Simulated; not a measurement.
**Is Al-Rh stack of (111) layers a stable metal?**

Question: is the lattice of Al-Rh stack of (111) layers stable, and if so, what are its coupling constant and resistivity?

Calculated with an electronic-structure code; DFT PBEsol, scalar-relativistic, plane waves, PAW; PAW set soft_1.

**1. The starting structure**

The cell holds 2 atoms: 1 Al and 1 Rh. Its edges and angles: a = 2.687 Å, b = 2.687 Å, c = 13.194 Å, α = 90.0°, β = 90.0°, γ = 120.0°. Vacuum lies along c.

**2. Rough relaxation**

Large forces or a large pressure at the start call for a first relaxation with loose thresholds.

input.yaml reads:

```yaml
crystal:
  lattice:
    - [2.68701, 0.0, 0.0]
    - [-1.3435, 2.32702, 0.0]
    - [0.0, 0.0, 13.19393]
  atoms:
    - { symbol: Al, position: [0.0, 0.0, 0.41685833] }
    - { symbol: Rh, position: [0.33333333, 0.66666667, 0.58314167] }
  periodic: [true, true, false]
kpoints:
  mp_grid: { grid: [9, 9, 1] }
hamiltonian:
  xc: pbesol
  pseudopotentials: { kind: paw, paw: { folder: soft_1 }, xc_functional: pbe }
scf:
  occupations: { method: gaussian, width: 0.1 }
output:
  forces: true
  stress: true
  eigenvalues: true
relax:
  adjacent_minimum: "off"
  f_tol: 0.05
  max_steps: 80
  cell: { stress_2d_tol: 0.02 }
```

Run with:

```sh
dft run input.yaml --threads 4 --pin off --max-ram 12288MiB --backend cpu --events-out ev --progress --plain --runs-dir out
```

Numbers of over 12 decimals in the logs are rounded to 6 here.

The log of the run:

```text
Warning: crystal.periodic: the lattice vector that does not repeat stood 0.000° off the slab's normal, 13.194 Å along it as the deck builds it. The run solves the slab on a vector along the normal, 28.188 Å long, with every atom where it was (on the deck's vector they left 11.00 Å outside them, and the widest stretch free of ions among them is 2.19 Å). A fractional position that the run reports is one of the run's ce [...]
The last accepted step is kept in <dir> (removed where the run ends without a failure and the disk answers)
crystal.periodic: the lattice vector that does not repeat stood 0.000° off the slab's normal, 13.194 Å along it as the deck builds it. The run solves the slab on a vector along the normal, 28.188 Å long, with every atom where it was (on the deck's vector they left 11.00 Å outside them, and the widest stretch free of ions among them is 2.19 Å). A fractional position that the run reports is one of the run's cell, which [...]
Engine: dft, aarch64-unknown-linux-gnu
Pseudopotentials: kind: paw
Pseudopotential: Al, paw, valence charge 3, recommended cutoff 420 eV (normal), soft_1/Al.paw
Pseudopotential: Rh, paw, valence charge 17, recommended cutoff 420 eV (normal), soft_1/Rh.paw
Functional definition: PBEsol
  exchange = pbesol_x
  correlation = pbesol_c
Crystal: 2 atoms, lattice volume = 176.251 Å³
Basis set: ecut = 420 eV, 3497 PW (Γ), exchange–correlation on 36×36×384 points (8 copies of the dense FFT grid, shifted against one another)
Bands: 14, of which v1, the nominal top of the filled ones, is band 10 counted from 1 (9 counted from 0)
Symmetry: 6 space group operations
Space group: P3m1 (ITA 156), of the structure as read, at distance tolerance 5.6e-5 Å
k-points: 12 of 81 (time reversal used)
Non-local potential: Al, projectors of the file, l = 0: 2, l = 1: 2, l = 2: 1
Non-local potential: Rh, projectors of the file, l = 0: 3, l = 1: 2, l = 2: 2, l = 3: 1
PAW form: soft (Blöchl's): semilocal exchange-correlation on the pseudo side does not see the compensation charge
PAW frozen core: Al, regenerated for the run's functional, and the local potential with it (the file was generated under x = pbe(κ = 0.804, μ = 0.219515), c = pbe(β = 0.066725))
PAW frozen core: Rh, regenerated for the run's functional, and the local potential with it (the file was generated under x = pbe(κ = 0.804, μ = 0.219515), c = pbe(β = 0.066725))
PAW one-centre angular grid: Al, 110 points (default); XC on 64 Gauss nodes
PAW one-centre angular grid: Rh, 590 points (default); XC on 64 Gauss nodes
Initial density: superposition of atomic densities (neutral atoms: chi_scale 0, normalization atom)
Initial wavefunctions: pseudopotential atomic-orbital guess
Functional: x = pbesol(κ = 0.804, μ = 0.123457), c = pbesol(β = 0.046)
SCF iter   1: F=—  HF=-6863.529465 eV  |F-HF|=—  |Δ(HF+E_count)|=         —  Δρ=3.74e-2  dr2=4.95e0  ethr=3.10e-3  ⟨swp⟩=13.7  Hψ=1819  notcnv=0
preconditioner: auto → LDOS  [insulator: Δε(μ)=0.210 eV  Ē_g=6.731 eV  σ=0.100 eV  W_gap=0.60  n_scr=16 (ndim 8)  ℏωp=9.7 eV  f_vac=0.744  D(μ)=1.21/eV (n_scr^D=10)  ε∞_Penn≈3.1  β→1.0]
SCF iter   2: F=—  HF=-6864.605078 eV  |F-HF|=—  |Δ(HF+E_count)|=    1.08e0  Δρ=5.13e-2  dr2=1.13e1  ethr=3.10e-3  ⟨swp⟩=5.2  Hψ=641  notcnv=0  recentre
SCF iter   3: F=—  HF=-6862.650298 eV  |F-HF|=—  |Δ(HF+E_count)|=    1.95e0  Δρ=6.36e-3  dr2=1.33e-1  ethr=3.10e-3  ⟨swp⟩=4.2  Hψ=633  notcnv=0  defer=2
SCF iter   4: F=—  HF=-6862.628297 eV  |F-HF|=—  |Δ(HF+E_count)|=   2.20e-2  Δρ=7.66e-4  dr2=1.61e-3  ethr=6.67e-4  ⟨swp⟩=3.1  Hψ=386  notcnv=0  defer=1
SCF iter   5: F=—  HF=-6862.628864 eV  |F-HF|=—  |Δ(HF+E_count)|=   5.67e-4  Δρ=2.41e-4  dr2=1.36e-4  ethr=8.06e-6  ⟨swp⟩=3.6  Hψ=386  notcnv=0  defer=1
SCF iter   6: F=—  HF=-6862.628935 eV  |F-HF|=—  |Δ(HF+E_count)|=   7.11e-5  Δρ=2.11e-4  dr2=7.12e-5  ethr=6.79e-7  ⟨swp⟩=3.4  Hψ=392  notcnv=0  defer=1
SCF iter   7: F=—  HF=-6862.628910 eV  |F-HF|=—  |Δ(HF+E_count)|=   2.49e-5  Δρ=3.16e-5  dr2=4.78e-6  ethr=3.56e-7  ⟨swp⟩=3.3  Hψ=330  notcnv=0  defer=1
iter 8 did not close the SCF: its close was put off until two iterations running show no level that it waits for move by more than its bar (scf_convergence_deferred on its scf_iter line)
SCF iter   8: F=-6862.628911 eV  HF=-6862.628911 eV  |F-HF|=4.32e-7  |Δ(HF+E_count)|=   5.38e-7  Δρ=6.87e-6  dr2=7.04e-8  ethr=5.00e-10  ⟨swp⟩=13.4  Hψ=1489  notcnv=0
iter 9 did not close the SCF: its close was put off until two iterations running show no level that it waits for move by more than its bar (scf_convergence_deferred on its scf_iter line)
SCF iter   9: F=-6862.628911 eV  HF=-6862.628911 eV  |F-HF|=4.87e-9  |Δ(HF+E_count)|=   4.34e-7  Δρ=3.15e-6  dr2=2.43e-8  ethr=3.52e-10  ⟨swp⟩=6.8  Hψ=878  notcnv=0
SCF iter  10: F=-6862.628911 eV  HF=-6862.628911 eV  |F-HF|=4.24e-9  |Δ(HF+E_count)|=   1.68e-8  Δρ=6.19e-7  dr2=7.37e-10  ethr=1.22e-10  ⟨swp⟩=5.3  Hψ=851  notcnv=0
SCF 1 converged in 10 iterations: F = -6862.628911 eV  dr2 = 7.37e-10
  greatest PAW one-centre occupation: 0.999 electrons in one spin orbital (limit 2), on the Rh atom at site 1 (counted from 0), in its partial waves of l = 0
relax step   1: F+E_penalty+E_count = -6862.62891112 eV  Δ(F+E_penalty+E_count) = +0.000e0 eV  max|allowed force component| = 1.089e0 eV/Å  Δτ_max = 0.0000 Å  P = -2.992 N/m  Ω = 176.251 Å³  fix = [c, alpha, beta]  reactions: c -0.000 N/m  (10 SCF iters, dr2 threshold 1.00e-7 eV, accepted)
Crystal: 2 atoms, lattice volume = 173.476 Å³
Basis set: ecut = 420 eV, 3461 PW (Γ), exchange–correlation on 36×36×384 points (8 copies of the dense FFT grid, shifted against one another)
Initial density: handed on by an earlier stage of this run
Initial wavefunctions: those handed on with the density
iter 1 solved again at ethr=6.89e-4 eV; its pass at ethr=3.10e-3 eV (dr2=1.38e-1 eV) is discarded
SCF iter   1: F=—  HF=-6862.807697 eV  |F-HF|=—  |Δ(HF+E_count)|=         —  Δρ=8.85e-3  dr2=1.41e-1  ethr=6.89e-4  ⟨swp⟩=1.8  Hψ=1637  notcnv=0
preconditioner: auto → LDOS  [insulator: Δε(μ)=0.283 eV  Ē_g=6.961 eV  σ=0.100 eV  W_gap=0.60  n_scr=16 (ndim 8)  ℏωp=9.8 eV  f_vac=0.768  D(μ)=3.14/eV (n_scr^D=16)  ε∞_Penn≈3.0  β→1.0]
SCF iter   2: F=—  HF=-6862.801202 eV  |F-HF|=—  |Δ(HF+E_count)|=   6.49e-3  Δρ=6.22e-3  dr2=2.65e-1  ethr=6.89e-4  ⟨swp⟩=4.1  Hψ=423  notcnv=0
SCF iter   3: F=—  HF=-6862.772903 eV  |F-HF|=—  |Δ(HF+E_count)|=   2.83e-2  Δρ=1.42e-3  dr2=9.41e-3  ethr=6.89e-4  ⟨swp⟩=2.5  Hψ=368  notcnv=0  defer=2
[...]
SCF iter   3: F=—  HF=-6862.787565 eV  |F-HF|=—  |Δ(HF+E_count)|=   1.92e-4  Δρ=2.31e-4  dr2=2.38e-4  ethr=9.19e-5  ⟨swp⟩=1.8  Hψ=181  notcnv=0
SCF iter   4: F=—  HF=-6862.787878 eV  |F-HF|=—  |Δ(HF+E_count)|=   3.13e-4  Δρ=2.69e-4  dr2=9.75e-5  ethr=1.19e-6  ⟨swp⟩=3.4  Hψ=374  notcnv=0
SCF iter   5: F=—  HF=-6862.787911 eV  |F-HF|=—  |Δ(HF+E_count)|=   3.37e-5  Δρ=3.55e-4  dr2=3.19e-4  ethr=4.87e-7  ⟨swp⟩=3.1  Hψ=383  notcnv=0
SCF iter   6: F=—  HF=-6862.787880 eV  |F-HF|=—  |Δ(HF+E_count)|=   3.13e-5  Δρ=2.58e-4  dr2=1.09e-4  ethr=4.87e-7  ⟨swp⟩=3.1  Hψ=293  notcnv=0
SCF iter   7: F=—  HF=-6862.787870 eV  |F-HF|=—  |Δ(HF+E_count)|=   1.00e-5  Δρ=8.36e-5  dr2=1.20e-5  ethr=4.87e-7  ⟨swp⟩=2.0  Hψ=281  notcnv=0
SCF iter   8: F=—  HF=-6862.787868 eV  |F-HF|=—  |Δ(HF+E_count)|=   1.75e-6  Δρ=1.83e-5  dr2=4.77e-7  ethr=5.98e-8  ⟨swp⟩=2.3  Hψ=282  notcnv=0
SCF iter   9: F=—  HF=-6862.787868 eV  |F-HF|=—  |Δ(HF+E_count)|=   1.73e-7  Δρ=1.81e-5  dr2=4.86e-7  ethr=1.00e-9  ⟨swp⟩=12.8  Hψ=1235  notcnv=0
SCF iter  10: F=-6862.787868 eV  HF=-6862.787868 eV  |F-HF|=1.30e-8  |Δ(HF+E_count)|=   8.36e-8  Δρ=3.85e-6  dr2=1.82e-8  ethr=1.00e-9  ⟨swp⟩=5.8  Hψ=918  notcnv=0
SCF 3 converged in 10 iterations: F = -6862.787868 eV  dr2 = 1.82e-8
relax step   3: F+E_penalty+E_count = -6862.78786833 eV  Δ(F+E_penalty+E_count) = -1.517e-2 eV  max|allowed force component| = 2.094e-2 eV/Å  Δτ_max = 0.0206 Å  P = +1.479 N/m  Ω = 176.676 Å³  energy of the carried Pulay correction = -2.363e-5 eV  fix = [c, alpha, beta]  reactions: c +0.000 N/m  (10 SCF iters, dr2 threshold 2.00e-7 eV, accepted)
[...]
relax step   4: F+E_penalty+E_count = -6862.79318075 eV  Δ(F+E_penalty+E_count) = -5.312e-3 eV  max|allowed force component| = 3.627e-2 eV/Å  Δτ_max = 0.0088 Å  P = -0.066 N/m  Ω = 180.180 Å³  energy of the carried Pulay correction = -2.164e-4 eV  fix = [c, alpha, beta]  reactions: c -0.000 N/m  (9 SCF iters, dr2 threshold 2.00e-7 eV, accepted)
[...]
relax step   5: F+E_penalty+E_count = -6862.79326641 eV  Δ(F+E_penalty+E_count) = -8.566e-5 eV  max|allowed force component| = 2.898e-3 eV/Å  Δτ_max = 0.0031 Å  P = -0.000 N/m  Ω = 180.323 Å³  energy of the carried Pulay correction = -2.242e-4 eV  fix = [c, alpha, beta]  reactions: c -0.000 N/m  (8 SCF iters, dr2 threshold 7.24e-9 eV, accepted)
Basis set: ecut = 420 eV, 3545 PW (Γ), exchange–correlation on 40×40×384 points (8 copies of the dense FFT grid, shifted against one another)
Initial wavefunctions: pseudopotential atomic-orbital guess (no wavefunctions were taken with the density)
iter 1 solved again at ethr=8.04e-6 eV; its pass at ethr=3.10e-3 eV (dr2=1.61e-3 eV) is discarded
SCF iter   1: F=—  HF=-6862.779717 eV  |F-HF|=—  |Δ(HF+E_count)|=         —  Δρ=5.78e-4  dr2=2.20e-5  ethr=8.04e-6  ⟨swp⟩=4.3  Hψ=2186  notcnv=0
eigensolver tolerance schedule: the retry pair's looser diagonalisation over-reported the residual by 72.05 of it (diagonalisation noise at 0.23 of the residual, at the tolerance the schedule requests for it); recorded, not acted on — ethr = c·dr2/N_el stays at c = 1.0e-1
preconditioner: auto → LDOS  [insulator: Δε(μ)=0.288 eV  Ē_g=6.699 eV  σ=0.100 eV  W_gap=0.52  n_scr=16 (ndim 8)  ℏωp=9.6 eV  f_vac=0.768  D(μ)=2.72/eV (n_scr^D=14)  ε∞_Penn≈3.0  β→1.0]
SCF iter   2: F=—  HF=-6862.793505 eV  |F-HF|=—  |Δ(HF+E_count)|=   1.38e-2  Δρ=3.71e-5  dr2=1.10e-5  ethr=1.10e-7  ⟨swp⟩=5.2  Hψ=508  notcnv=0
SCF iter   3: F=—  HF=-6862.793416 eV  |F-HF|=—  |Δ(HF+E_count)|=   8.82e-5  Δρ=1.94e-5  dr2=8.96e-7  ethr=5.50e-8  ⟨swp⟩=3.0  Hψ=254  notcnv=0
SCF iter   4: F=—  HF=-6862.793501 eV  |F-HF|=—  |Δ(HF+E_count)|=   8.47e-5  Δρ=8.87e-6  dr2=8.89e-7  ethr=4.48e-9  ⟨swp⟩=3.8  Hψ=378  notcnv=0
SCF iter   5: F=—  HF=-6862.793504 eV  |F-HF|=—  |Δ(HF+E_count)|=   2.96e-6  Δρ=3.46e-6  dr2=3.70e-8  ethr=4.45e-9  ⟨swp⟩=2.8  Hψ=259  notcnv=0
SCF iter   6: F=—  HF=-6862.793505 eV  |F-HF|=—  |Δ(HF+E_count)|=   7.82e-7  Δρ=1.08e-6  dr2=4.32e-9  ethr=1.85e-10  ⟨swp⟩=4.1  Hψ=386  notcnv=0
SCF iter   7: F=—  HF=-6862.793505 eV  |F-HF|=—  |Δ(HF+E_count)|=   1.32e-7  Δρ=2.98e-7  dr2=5.40e-10  ethr=2.16e-11  ⟨swp⟩=3.0  Hψ=299  notcnv=0
SCF iter   8: F=—  HF=-6862.793505 eV  |F-HF|=—  |Δ(HF+E_count)|=   1.94e-8  Δρ=6.95e-8  dr2=2.74e-11  ethr=2.70e-12  ⟨swp⟩=3.5  Hψ=331  notcnv=0
SCF iter   9: F=-6862.793505 eV  HF=-6862.793505 eV  |F-HF|=2.97e-10  |Δ(HF+E_count)|=   2.41e-9  Δρ=1.86e-8  dr2=7.63e-13  ethr=1.00e-12  ⟨swp⟩=12.2  Hψ=1388  notcnv=0
SCF 6 converged in 9 iterations: F = -6862.793505 eV  dr2 = 7.63e-13
relax step   6: F+E_penalty+E_count = -6862.79350512 eV  Δ(F+E_penalty+E_count) = -2.387e-4 eV  max|allowed force component| = 2.781e-3 eV/Å  Δτ_max = 0.0000 Å  P = +0.003 N/m  Ω = 180.323 Å³  fix = [c, alpha, beta]  reactions: c +0.000 N/m  stress off target by 2.91e-3 N/m on what of the cell is left free  SCF on the basis re-selected at this cell (its energy is not comparable with the rows above)  (9 SCF iters)
basis re-selected at this cell: Δ(F+E_penalty+E_count) = -2.387e-4 eV, ΔP = +0.003 N/m vs the last step (what re-selecting the basis moved, of the pressure what is left beyond the Pulay correction that the steps carried, after the strain that the cell walked since its last selection, with what the two solves' SCF thresholds leave and, on support functions, any second-order correction that the steps lacked; it is no measure of the basis error at this ecutwfc). The dense FFT grid was sized anew with the basis: this SCF ran on 20×20×192 points, the steps before it on 18×18×192, so part of this shift can come from that change (see relax.cell in the input reference). [rest of the remark cut]
SCF converged after 9 iterations
Free energy (F): -6862.793505 eV
Harris-Foulkes:  -6862.793505 eV  (|F-HF|=2.97e-10)
Internal energy: -6862.779850 eV  (E = F + TS)
E sigma→0 (E₀):  -6862.786678 eV
Entropy (-TS):   -0.013655 eV (-6.827 meV/atom)
Fermi energy:    -4.810821 eV
--- Per-component energies (eV) ---
  E_band       = -564.498679
  E_kinetic    = 561.699203
  E_local      = -36579.320030  (includes V_loc(G=0)·N_el)
  E_nonlocal   = 312.389239
  E_hartree    = 17858.448858
  E_xc         = -237.480145
  E_vxc        = -281.204019  (∫ρ·V_xc dr)
  E_paw        = -3998.140998  (= ΣΔE_a)
  E_vpaw       = -294.960939  (= ΣTr[D̂ρ^β])
  E_aug_tail   = 0.000153  (compensation charges beyond the density's cutoff)
  E_ewald      = 15219.328530
  E_core_change = 0.295340  (= ΣΔE_core)
  E_smearing   = -0.013655  (= −TS)
  E_closure    = -0.000000  (closes the sum)
  Σ components = -6862.793505   (vs F -6862.793505, Δ=0.00e0)
--- Forces (eV/Å), atoms counted from 1 ---
  atom   1  Al     0.00000000    -0.00000000    -0.00278088
  atom   2  Rh    -0.00000000     0.00000000     0.00278042
  max |Σ_I F_I| component: 4.63e-7 eV/Å
--- 2D stress c σ (N/m, compression-positive) ---
        0.002910      -0.000000       0.000000
        0.000000       0.002910      -0.000000
        0.000000      -0.000000       0.000000
  P = ½ c Tr σ = 0.0029 N/m
--- Band table (eV; the first three rows and the last of 12) ---
  k-point 0: bands = [... 6 lower, -7.2544, -7.1387, -7.1387, -5.1597, -5.1597, -4.7895, -0.9163, 0.1020]
  k-point 1: bands = [... 6 lower, -7.3800, -7.0639, -6.8302, -6.0771, -5.2497, -3.8166, -0.5652, 0.4295]
  k-point 2: bands = [... 6 lower, -7.6622, -6.9241, -6.4814, -5.9979, -5.4529, -2.5921, 0.4043, 1.3793]
  k-point 11: bands = [... 6 lower, -7.6664, -7.1573, -7.1368, -4.0169, -3.6549, -2.3550, 1.6262, 2.2368]
--- Relaxed structure (5 steps of the walk, 5 accepted, 1 SCFs on fresh bases) ---
  F+E_penalty+E_count = -6862.79350512 eV   max|allowed force component| = 2.781e-3 eV/Å   (the final SCF, on the basis selected at the relaxed cell)
  cell:  # Å, volume = 180.3228 Å³
    - [2.717872, -2.9199062930906457e-6, 0]
    - [-1.358933, 2.353747, 0]
    - [0, 0, 28.187861]
  atoms:
    - { symbol: Al, position: [1.2128410435458101e-18, -1.2777660053556277e-17, 0.200028] }
    - { symbol: Rh, position: [0.333333, 0.666667, 0.268044] }
```

Wall time 9.5 s (4 threads of Arm Neoverse V1, shared host); peak memory 0.42 GiB; 34 s of CPU time.

Step by step:

| step | energy less that of the first step (eV) | largest force component (eV/Å) | volume (Å³) |
| --- | --- | --- | --- |
| 1 | 0.0000 | 1.0886 | 176.25 |
| 2 | -0.1438 | 0.0841 | 173.48 |
| 3 | -0.1590 | 0.0209 | 176.68 |
| 4 | -0.1643 | 0.0363 | 180.18 |
| 5 | -0.1644 | 0.0029 | 180.32 |
| 6* | -0.1646 | 0.0028 | 180.32 |

Relaxation steps marked * repeat the geometry before them on a plane-wave basis chosen anew for their cell, so energy and pressure can jump there.

Forces are held to the 6 operations that the run works with; a distortion that breaks them can't arise in this run.

| cell as run | before | after | change |
| --- | --- | --- | --- |
| a (Å) | 2.687 | 2.718 | +1.1 % |
| b (Å) | 2.687 | 2.718 | +1.1 % |

The atoms that moved most (Å, along periodic axes as changes of fractional coordinates times the final cell, across vacuum about the mean position):

| atom | dx | dy | dz | length |
| --- | --- | --- | --- | --- |
| Al1 | 0.000 | 0.000 | 0.138 | 0.138 |
| Rh2 | 0.000 | 0.000 | -0.138 | 0.138 |

Final coordinates:

```
Al Rh
1.0
     2.71787    0.00000    0.00000
    -1.35893    2.35375    0.00000
     0.00000    0.00000   28.18786
Al Rh
1 1
Direct
  0.00000 0.00000 0.20003
  0.33333 0.66667 0.26804
```

This step gave:

| Quantity | Value |
| --- | --- |
| metallic on mesh | yes |
| gap on the k-mesh | 0 eV |

The relaxation ends with a largest force component of 0.0028 eV/Å.

**3. Relaxation**

Lattice constant and positions set the bands and the force constants, so the cell is relaxed first.

input.yaml, the sections that differ from step 2:

```yaml
crystal:
  lattice:
    - [2.7178715063, -2.9199e-06, 0.0]
    - [-1.3589332244, 2.3537472286, 0.0]
    - [0.0, 0.0, 28.1878614963]
  atoms:
    - { symbol: Al, position: [0.0, 0.0, 0.2000276239] }
    - { symbol: Rh, position: [0.3333333333, 0.6666666667, 0.2680437124] }
  periodic: [true, true, false]
kpoints:
  mp_grid: { grid: [12, 12, 1] }
relax:
  adjacent_minimum: "off"
  f_tol: 0.005
  max_steps: 80
  cell: { stress_2d_tol: 0.02 }
# hamiltonian, scf, output: as in step 2
```

The log of the run:

```text
[the first part of the log is left out]
  E_xc         = -237.508426
  E_vxc        = -281.241606  (∫ρ·V_xc dr)
  E_paw        = -3998.154492  (= ΣΔE_a)
  E_vpaw       = -294.974319  (= ΣTr[D̂ρ^β])
  E_aug_tail   = 0.000149  (compensation charges beyond the density's cutoff)
  E_ewald      = 15335.569350
  E_core_change = 0.295340  (= ΣΔE_core)
  E_smearing   = -0.008604  (= −TS)
  E_closure    = 0.000000  (closes the sum)
  Σ components = -6862.818417   (vs F -6862.818417, Δ=0.00e0)
--- Forces (eV/Å), atoms counted from 1 ---
[...]
0.003006       0.000000      -0.000000
        0.000000       0.003006       0.000000
       -0.000000       0.000000       0.000000
  P = ½ c Tr σ = 0.0030 N/m
--- Band table (eV; the first three rows and the last of 19) ---
[...]
--- Relaxed structure (5 steps of the walk, 5 accepted, 1 SCFs on fresh bases) ---
[...]
cell:  # Å, volume = 178.9285 Å³
    - [2.707344, -2.9086138698077795e-6, 0]
    - [-1.353669, 2.344630, 0]
    - [0, 0, 28.1878614963]
  atoms:
    - { symbol: Al, position: [0, -2.775557561562892e-17, 0.199644] }
    - { symbol: Rh, position: [0.333333, 0.666667, 0.268427] }
```

Elapsed: 10 s, on 4 threads; peak memory 0.45 GiB; 38 s of CPU time.

The steps of the relaxation:

| step | energy less that of the first step (eV) | largest force component (eV/Å) | volume (Å³) |
| --- | --- | --- | --- |
| 1 | 0.0000 | 0.1011 | 180.32 |
| 2 | -0.0012 | 0.0572 | 179.59 |
| 3 | -0.0012 | 0.0650 | 179.45 |
| 4 | -0.0016 | 0.0009 | 178.76 |
| 5 | -0.0016 | 0.0001 | 178.93 |
| 6 | -0.0015 | 0.0001 | 178.93 |

The log counts 1 steps on a newly chosen plane-wave basis, not all of them marked here; energy and pressure can jump at such steps.

| cell as run | before | after | change |
| --- | --- | --- | --- |
| a (Å) | 2.718 | 2.707 | -0.4 % |
| b (Å) | 2.718 | 2.707 | -0.4 % |

The atoms that moved most (Å, along periodic axes as changes of fractional coordinates times the final cell, across vacuum about the mean position):

| atom | dx | dy | dz | length |
| --- | --- | --- | --- | --- |
| Al1 | 0.000 | 0.000 | -0.011 | 0.011 |
| Rh2 | 0.000 | 0.000 | 0.011 | 0.011 |

Final coordinates:

```
Al Rh
1.0
     2.70734    0.00000    0.00000
    -1.35367    2.34463    0.00000
     0.00000    0.00000   28.18786
Al Rh
1 1
Cartesian
  0.0000 0.0000 5.6275
  0.0000 1.5631 7.5664
```

The relaxation ends with a largest force component of 5.2e-5 eV/Å.

(Part 1 of 3 ends here.)

[Logs are printed without paths, hosts, clocks, repeated set-up lines and the standing remarks that a program may print on its own settings, such as how far it seeks lower states.]

[Hosts, paths, dates, database ids (printed as entryN), source tags and the programs' standing remarks are cut or masked in the printed files.]
